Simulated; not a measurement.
# Simulated STM of Cr monolayer on Ru(0001), started antiferromagnetic, part 5 of 5

What would an STM show on Cr monolayer on Ru(0001), started antiferromagnetic at several biases?

Plane-wave DFT, PBE, built-in PAW (the session's first sound run).

So far, work function, upper face (eV): step 2 (relaxing the slab, PBE) 4.70; step 3 (images and spectra, PBE) 4.71; step 4 (another functional: hamiltonian.xc = "r2scan") 4.76; step 5 (another functional: hamiltonian.xc = "lda") 5.03.

## Step 7: The same run with other settings

Level of this step: plane-wave DFT, PBE, built-in PAW; Tersoff-Hamann images.

An input spoilt on purpose, to show how the run answers: it repeats the earlier run that gave the images with efield.amplitude to 1.5, and scf.max_iter set to 75; its output block differs too.

File input.yaml:

```yaml
crystal:
  lattice:
    - [5.4, 0.0, 0.0]
    - [1.35, 2.3382685902, 0.0]
    - [0.0, 0.0, 25.4920843836]
  atoms:
    - { symbol: Ru, position: [0.0, 0.0, 0.3334368376] }
    - { symbol: Ru, position: [0.5, 0.0, 0.3334368376] }
    - { symbol: Ru, position: [0.33333333, 0.66666667, 0.4173217003] }
    - { symbol: Ru, position: [0.83333333, 0.66666667, 0.4173217003] }
    - { symbol: Ru, position: [-0.0003879293, 0.0003879293, 0.5008725578] }
    - { symbol: Ru, position: [0.4996120701, 0.0003879299, 0.5008725577] }
    - { symbol: Ru, position: [0.3349813136, 0.6650186864, 0.5870267104] }
    - { symbol: Ru, position: [0.8349813126, 0.6650186874, 0.5870267099] }
    - { symbol: Cr, position: [-0.0039829508, 0.0039829508, 0.6679271277], spin: 3.0 }
    - { symbol: Cr, position: [0.4960170493, 0.0039829507, 0.6679271286], spin: -3.0 }
magnetization:
  spin_polarized: true
kpoints:
  mp_grid: { grid: [12, 24, 1] }
hamiltonian:
  xc: pbe
scf:
  occupations: { method: fermi_dirac, width: 0.05 }
  convergence: { dr2_threshold: 1.0e-09 }
  n_extra_bands: 22
  max_iter: 75
efield:
  axis: 3
  dipole_correction: true
  ramp_position: 0.97
  ramp_width: 0.06
  amplitude: 1.5
output:
  band_densities: [{ e_range: [-0.4, 0] }, { e_range: [0, 0.4] }]
  write_potential: true
  write_density: true
  volumetric_format: npy
```

On the command line:

```sh
$ dft run input.yaml --threads 8 --pin off --max-ram 12288MiB --backend cpu --events-out ev --progress --plain --runs-dir out
```

Numbers of over 12 decimals in the logs are rounded to 6 here.

The program printed:

```text
[...]
Crystal: 10 atoms, lattice volume = 321.880 Å³
Basis set: ecut = 420 eV, 6291 PW (Γ)
Bands: 100, of which v1, the nominal top of the filled ones, is band 78 counted from 1 (77 counted from 0)
Symmetry: 2 space group operations
k-points: 85 of 288 (time reversal used)
[...]
Starting moments: Σ|m| = 6 μB on 2 of 10 sites
[...]
SCF iter   1: F=—  HF=-53792.183042 eV  |F-HF|=—  |Δ(HF+E_count)|=         —  Δρ=5.98e-2 (↑5.98e-2 ↓5.98e-2)  dr2=2.03e2  dr2_m=3.96e0  M=-0.001 μB ∫|m|=2.645 μB  β_m=0.30  ethr=3.10e-3  p=1.495 e·Å  D=8.41e-1 V/Å  ΔV_dip=-21.43 eV  dr2_dipole=7.15e1  V_vac-E_F(+/−)=13.90/4.78 eV  ⟨swp⟩=9.5  Hψ=87661  notcnv=0  defer=288
[...]
SCF iter  17: F=-53781.179126 eV  HF=-53781.179126 eV  |F-HF|=1.75e-10  |Δ(HF+E_count)|=  5.97e-10  Δρ=2.31e-7 (↑2.31e-7 ↓2.31e-7)  dr2=1.15e-10  dr2_m=1.44e-10  M=-0.000 μB ∫|m|=5.576 μB  ethr=1.00e-12  p=1.328 e·Å  D=7.46e-1 V/Å  ΔV_dip=-19.03 eV  dr2_dipole=7.52e-12  V_vac-E_F(+/−)=12.36/1.27 eV  ⟨swp⟩=12.3  Hψ=70545  notcnv=0
WARN: efield: at this solve's end the planar-averaged density reaches 1.61e-4 e/Å³ inside the ramp window [0.9308, 0.1546] (bound 1e-5 e/Å³); the window's nearer edge stands 4.56 Å from this solve's nearest atom along the axis. Its free energy, forces, stress, dipole, levels and responses can be off, and this figure does not tell by how much. The cell may have no vacuum along `efield.axis`. A short vacuum, a low `basis.ecutwfc` or `basis.ecutrho_ratio` and negative occupations (`scf.occupations.method`) can put density there. See the manual's quickstart, § The vacuum guard
SCF 1 converged in 17 iterations: F = -53781.179126 eV  dr2 = 1.15e-10
[...]
SCF iter   5: F=-53781.179126 eV  HF=-53781.179126 eV  |F-HF|=2.91e-11  |Δ(HF+E_count)|=  5.68e-10  Δρ=1.42e-7 (↑1.36e-7 ↓1.42e-7)  dr2=1.14e-10  dr2_m=4.30e-11  M=-0.000 μB ∫|m|=5.576 μB  ethr=1.00e-12  p=1.328 e·Å  D=7.46e-1 V/Å  ΔV_dip=-19.03 eV  dr2_dipole=2.20e-11  V_vac-E_F(+/−)=12.36/1.27 eV  ⟨swp⟩=1.8  Hψ=40763  notcnv=0
[...]
SCF 2 converged in 5 iterations: F = -53781.179126 eV  dr2 = 1.14e-10
[...]
SCF converged after 17 iterations
Magnetization: -0.0000 μB (78.0000 up, 78.0000 down)
Absolute magnetization: 5.5802 μB (∫|ρ↑−ρ↓|, with the PAW one-centre terms)
[...]
Per-site moments (μB) at R_I (Å): [(0.012760, 1.091587), (-0.012761, 1.091587), (0.030148, 1.088530), (-0.030148, 1.088530), (-0.015066, 1.088530), (0.015066, 1.088530), (0.051023, 1.063163), (-0.051023, 1.063163), (2.300144, 1.063163), (-2.300146, 1.063163)]
Free energy (F): -53781.179126 eV
[...]
Internal energy: -53781.090388 eV  (E = F + TS)
E sigma→0 (E₀):  -53781.134757 eV
Entropy (-TS):   -0.088738 eV (-8.874 meV/atom)
Fermi energy:    6.508852 eV
Dipole field:    D = 0.746434 V/Å  (p = 1.327772 e·Å, saw-weighted, corrected)
Work function:   not extracted (applied field tilts the vacuum); planar V_es + V_field profile in the machine report
[...]
Vacuum region:   at the solve's end the planar-averaged density reaches 1.61e-4 e/Å³ inside the ramp window [0.9308, 0.1546] (bound 1e-5 e/Å³)
[...]
--- Band table (eV; the first three rows and the last of 170) ---
  k-point 0 ↑: bands = [... 74 lower, 6.0470, 6.2390, 6.4975, 6.5994, 6.6489, 6.9712, 7.0622, 7.2075, ... 18 higher]
  k-point 1 ↑: bands = [... 74 lower, 6.0079, 6.1996, 6.4314, 6.5156, 6.6142, 6.9379, 7.0069, 7.1099, ... 18 higher]
  k-point 2 ↑: bands = [... 74 lower, 5.9051, 6.0749, 6.2334, 6.3740, 6.5616, 6.6536, 6.9181, 6.9356, ... 18 higher]
  k-point 84 ↓: bands = [... 74 lower, 5.8146, 6.1035, 6.5981, 6.6149, 6.7301, 6.9546, 7.0544, 7.6095, ... 18 higher]
--- Band densities, each state counted as filled ---
  window                                       electrons  max residual (eV)  cut levels
  e_range: [-0.4, 0]                 2.263889 + 2.263889             3.9e-6           0
  e_range: [0, 0.4]                  2.399306 + 2.399306             1.7e-5           0
```

Wall time 7.9 min (8 threads of Arm Neoverse N1, shared host); peak memory 5.5 GiB.

```
                                                     quantity  this run  earlier run  difference
                                dipole along the normal (e·Å)     1.328      0.02524         1.3
                               decay constant at -0.4 V (Å⁻¹)     1.532        1.136        0.40
               corrugation at -0.4 V, setpoint from 2.5 Å (Å)   0.02215      0.02497     -0.0028
corrugation at -0.4 V, setpoint from 2.5 Å, polarised tip (Å)    0.1555       0.1763      -0.021
                               decay constant at +0.4 V (Å⁻¹)     1.497        1.098        0.40
               corrugation at +0.4 V, setpoint from 2.5 Å (Å)   0.04193      0.04869     -0.0068
```

The applied field differs between the two, so the dipoles differ in any case.

Besides the dipole, what moves beyond 0.01 in its unit (for the dipole 0.5 % and 5e-5 e·Å, for corrugations under 0.1 Å a tenth of their size): decay constant at +0.4 V (+0.399 Å⁻¹), decay constant at -0.4 V (+0.396 Å⁻¹), corrugation at -0.4 V, setpoint from 2.5 Å, polarised tip (-0.0208 Å) and corrugation at +0.4 V, setpoint from 2.5 Å (-0.00676 Å).

In so strong a field the program warns of density in the ramp of the sawtooth; these numbers are not the system's.

## Step 8: Results

- work function: 4.71 eV
- filled states, sample bias -0.05 V, setpoint the mean density at 2.5 Å: corrugation 0.090 Å, highest over Cr
- filled states, sample bias -0.05 V, setpoint the mean density at 4 Å: corrugation 0.011 Å, highest over Cr
- filled states, sample bias -0.4 V, setpoint the mean density at 2.5 Å: corrugation 0.025 Å, highest over Cr
- filled states, sample bias -0.4 V, setpoint the mean density at 4 Å: corrugation 0.0037 Å, too flat to name a site
- filled states, sample bias -1.2 V, setpoint the mean density at 2.5 Å: corrugation 0.020 Å, highest over Ru
- filled states, sample bias -1.2 V, setpoint the mean density at 4 Å: corrugation 0.0046 Å, too flat to name a site
- empty states, sample bias +0.05 V, setpoint the mean density at 2.5 Å: corrugation 0.028 Å, highest 1.4 Å off the nearest upper atom (Cr)
- empty states, sample bias +0.05 V, setpoint the mean density at 4 Å: corrugation 0.0030 Å, too flat to name a site
- empty states, sample bias +0.4 V, setpoint the mean density at 2.5 Å: corrugation 0.049 Å, highest over Cr
- empty states, sample bias +0.4 V, setpoint the mean density at 4 Å: corrugation 0.0051 Å, too flat to name a site
- empty states, sample bias +1.2 V, setpoint the mean density at 2.5 Å: corrugation 0.067 Å, highest over Cr
- empty states, sample bias +1.2 V, setpoint the mean density at 4 Å: corrugation 0.0089 Å, too flat to name a site

What this shows: The bright spots lie over Cr or, by bias and height, over Ru in the filled states and over a site between the upper atoms or, by bias and height, over Cr in the empty states, with corrugations from 0.0030 to 0.090 Å. Between 3 and 5 Å the density falls as exp(−2κz) with κ from 1.08 to 1.16 Å⁻¹, so the current drops by a factor of 8.6 to 10 per ångström. A spin-polarised tip changes the corrugation; over all biases run the largest change is from 0.090 to 0.28 Å. Atoms of opposite moment, alike to a plain tip, then look different. Windows of 0.1 eV or less hold few states of the mesh, so their images are sensitive to sampling. The Tersoff-Hamann model takes an s-wave tip and leaves out forces between tip and sample. Images nearer than 3 Å are at the edge of what it can describe. The in-plane cell was held at the value typed in, not relaxed. The magnetic order is the one reached from the typed start; other orders were not compared. Spin-orbit coupling is left out, which matters for the bands of elements this heavy.

[Logs are printed without paths, hosts, clocks, repeated set-up lines and the standing remarks that a program may print on its own settings, such as how far it seeks lower states.]

[Hosts, paths, dates, database ids (printed as entryN), source tags and the programs' standing remarks are cut or masked in the printed files.]
